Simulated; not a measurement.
# Calculated records

### Current across vacuum gaps: Mg(0001) / 3.5 Å vacuum / Mg(0001) and others

The cell holds 20 atoms: 20 Mg. Cell: a = 3.209 Å, b = 3.209 Å, c = 64.393 Å, α = 90.0°, β = 90.0°, γ = 120.0°. It derives from Mg. Regions: left lead, 10 atoms (10 Mg); right lead, 10 atoms (10 Mg). Vacuum lies along c.

| Quantity | Value |
| --- | --- |
| method | plane-wave DFT, LDA, PAW files; density and current solved under bias between two reservoirs (Landauer), atoms on ideal sites |
| program | unnamed code |
| settings of one run | cutoff 420 eV, 7×7×1 k-mesh, Fermi-Dirac occupations, smearing width 0.1 eV, left face Mg(0001), right face Mg(0001), gap 3.5 A, plane to plane |
| cost | 4 runs, 6.7 min in all on 8 threads of Intel Xeon 6975P-C (Granite Rapids), shared host (the runs of this entry) |
| notes | The program’s warnings: xc potential rough in thin density. |
| I/V at 0.25 V, gap 3.5 Å | 0.6353 G0 per cell |
| I/V at 0.25 V, gap 4.5 Å | 0.2200 G0 per cell |
| I/V at 0.25 V, gap 5.5 Å | 0.05344 G0 per cell |
| I/V at 0.25 V, gap 6.5 Å | 0.01077 G0 per cell |
| decay constant β over all gaps | 1.36 Å⁻¹ |
| decay constant β between the two widest gaps | 1.60 Å⁻¹ |
| apparent barrier ħ²β²/8m from the widest gaps | 2.44 eV |

Between the two widest gaps the current (at 0.25 V) falls by a factor of 5.0 per ångström (β = 1.6 Å⁻¹), an apparent barrier of 2.4 eV. The gaps are counted from plane to plane of nuclei.

[Hosts, paths, dates, database ids (printed as entryN), source tags and the programs' standing remarks are cut or masked in the printed files.]
